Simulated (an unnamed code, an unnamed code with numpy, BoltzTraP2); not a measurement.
## CdPbO2 (invented, alpha-NaFeO2 type): electron mobility, acoustic against temperature, fitted and tested on a withheld row

System: CdPbO2 (invented, alpha-NaFeO2 type), 1 Cd, 1 Pb and 2 O in the cell, space group R-3m. Cell as run: a = 6.053, b = 6.053, c = 6.053 Å, angles 33.5, 33.5, 33.5°, 4 atoms. From the study “CdPbO2 (invented, alpha-NaFeO2 type): polar coupling, polarons and model mobilities”.

Method: DFT PBEsol, scalar-relativistic, plane waves, PAW (unnamed code). Settings shared by all rows: cutoff 420 eV. The relaxation-time mobilities include in-scattering, computed again from the inputs after a first pass without it. The continuum model cannot tell whether a carrier traps itself on a few atoms, as holes do in many halides and oxides. Two models stand side by side: the polaron model dresses the carrier and counts polar modes alone, while the relaxation-time model keeps the bare mass and adds acoustic and impurity scattering, so their mobilities need not agree. Hellwarth's formula also reads low where kT is well under the phonon energy, by about 3kT/2ħω. These are closed-form models on parabolic, isotropic bands, good for trends.

Models at n = N_ionised = 1e16 cm^-3; no intervalley or optical deformation scattering.

Computed values, one withheld:

| temperature (K) | electron mobility, acoustic (cm²/Vs) |
| --- | --- |
| 100 | 1710000 |
| 150 | 935000 |
| 200 | 608000 |
| 300 | 331000 |
| 400 | 215000 |
| 500 | 154000 |
| 700 | ? |

**Question.** What electron mobility, acoustic should the row at temperature = 700 K hold? Fit a suitable law to the other rows.

**Law.** Phonon-limited mobilities often follow a power of the temperature over a limited range, a straight line of ln μ against ln T. Only rows from 200 K up are used. In symbols, ln μ = c0 + c1 ln T, with electron mobility, acoustic in cm²/Vs.

**Fit.** Least squares on 4 rows: the means are 5.80205 for ln T and 12.5627 for ln μ; the sums about the means are Sxx = 0.469506 and Sxy = -0.703711. So c1 = Sxy/Sxx = -1.4988 and c0 = 12.5627 − c1 × 5.80205 = 21.259.

| temperature (K) | ln T | ln μ | computed | fit | computed − fit |
| --- | --- | --- | --- | --- | --- |
| 200 | 5.2983 | 13.3179 | 608000 | 607986.5 | 13.5 |
| 300 | 5.7038 | 12.7099 | 331000 | 331089.7 | -89.7 |
| 400 | 5.9915 | 12.2784 | 215000 | 215117.5 | -117.5 |
| 500 | 6.2146 | 11.9447 | 154000 | 153976.8 | 23.2 |

The exponent is c1 = -1.5, so μ goes as T^-1.5 over this range. This recovers the T^(−3/2) law that the deformation-potential formula has built in.

**Prediction.** At temperature = 700 K, ln T = 6.5511, the fit gives ln μ = 11.4402, so the law predicts 92986.7 cm²/Vs. The computed value is 93000 cm²/Vs, 13.3 above the prediction. The row lies beyond the fitted rows, so this is an extrapolation.

Measured cost of this study's runs, whether or not they are used above (PBEsol, CdPbO2, 4 atoms), all on 2 threads of AMD EPYC 9R45 (Zen 5), shared host:

| program | run | k-mesh | cutoff | dense mesh | runs | wall time |
| --- | --- | --- | --- | --- | --- | --- |
| unnamed code | SCF | 6×6×6 | 420 eV | – | 1 | 0.55 s |
| unnamed code | cell relaxation | 6×6×6 | 420 eV | – | 1 | 2.7 s |
| unnamed code | cell relaxation | 12×12×12 | 420 eV | – | 3 | 7 to 9.4 s each |
| unnamed code | SCF, dense-mesh levels and bands, from a saved state | 12×12×12 | 420 eV | 18×18×18 | 1 | 7.9 s |
| unnamed code | SCF and states at listed k-points, from a saved state | 12×12×12 | 420 eV | – | 3 | 3 to 4.5 s each |
| BoltzTraP2 | BoltzTraP2 interpolation and integration | – | – | 18×18×18 | 1 | 5.1 s |
| unnamed code | relaxation of atoms and states at listed k-points | 9×9×9 | 420 eV | – | 6 | 3.8 to 11 s each |
| unnamed code | SCF | 9×9×9 | 420 eV | – | 1 | 3.2 s |
| unnamed code | DFPT phonons | 12×12×12 | 420 eV | – | 1 | 4.9 min |

[Hosts, paths, dates, database ids (printed as entryN), source tags and the programs' standing remarks are cut or masked in the printed files.]
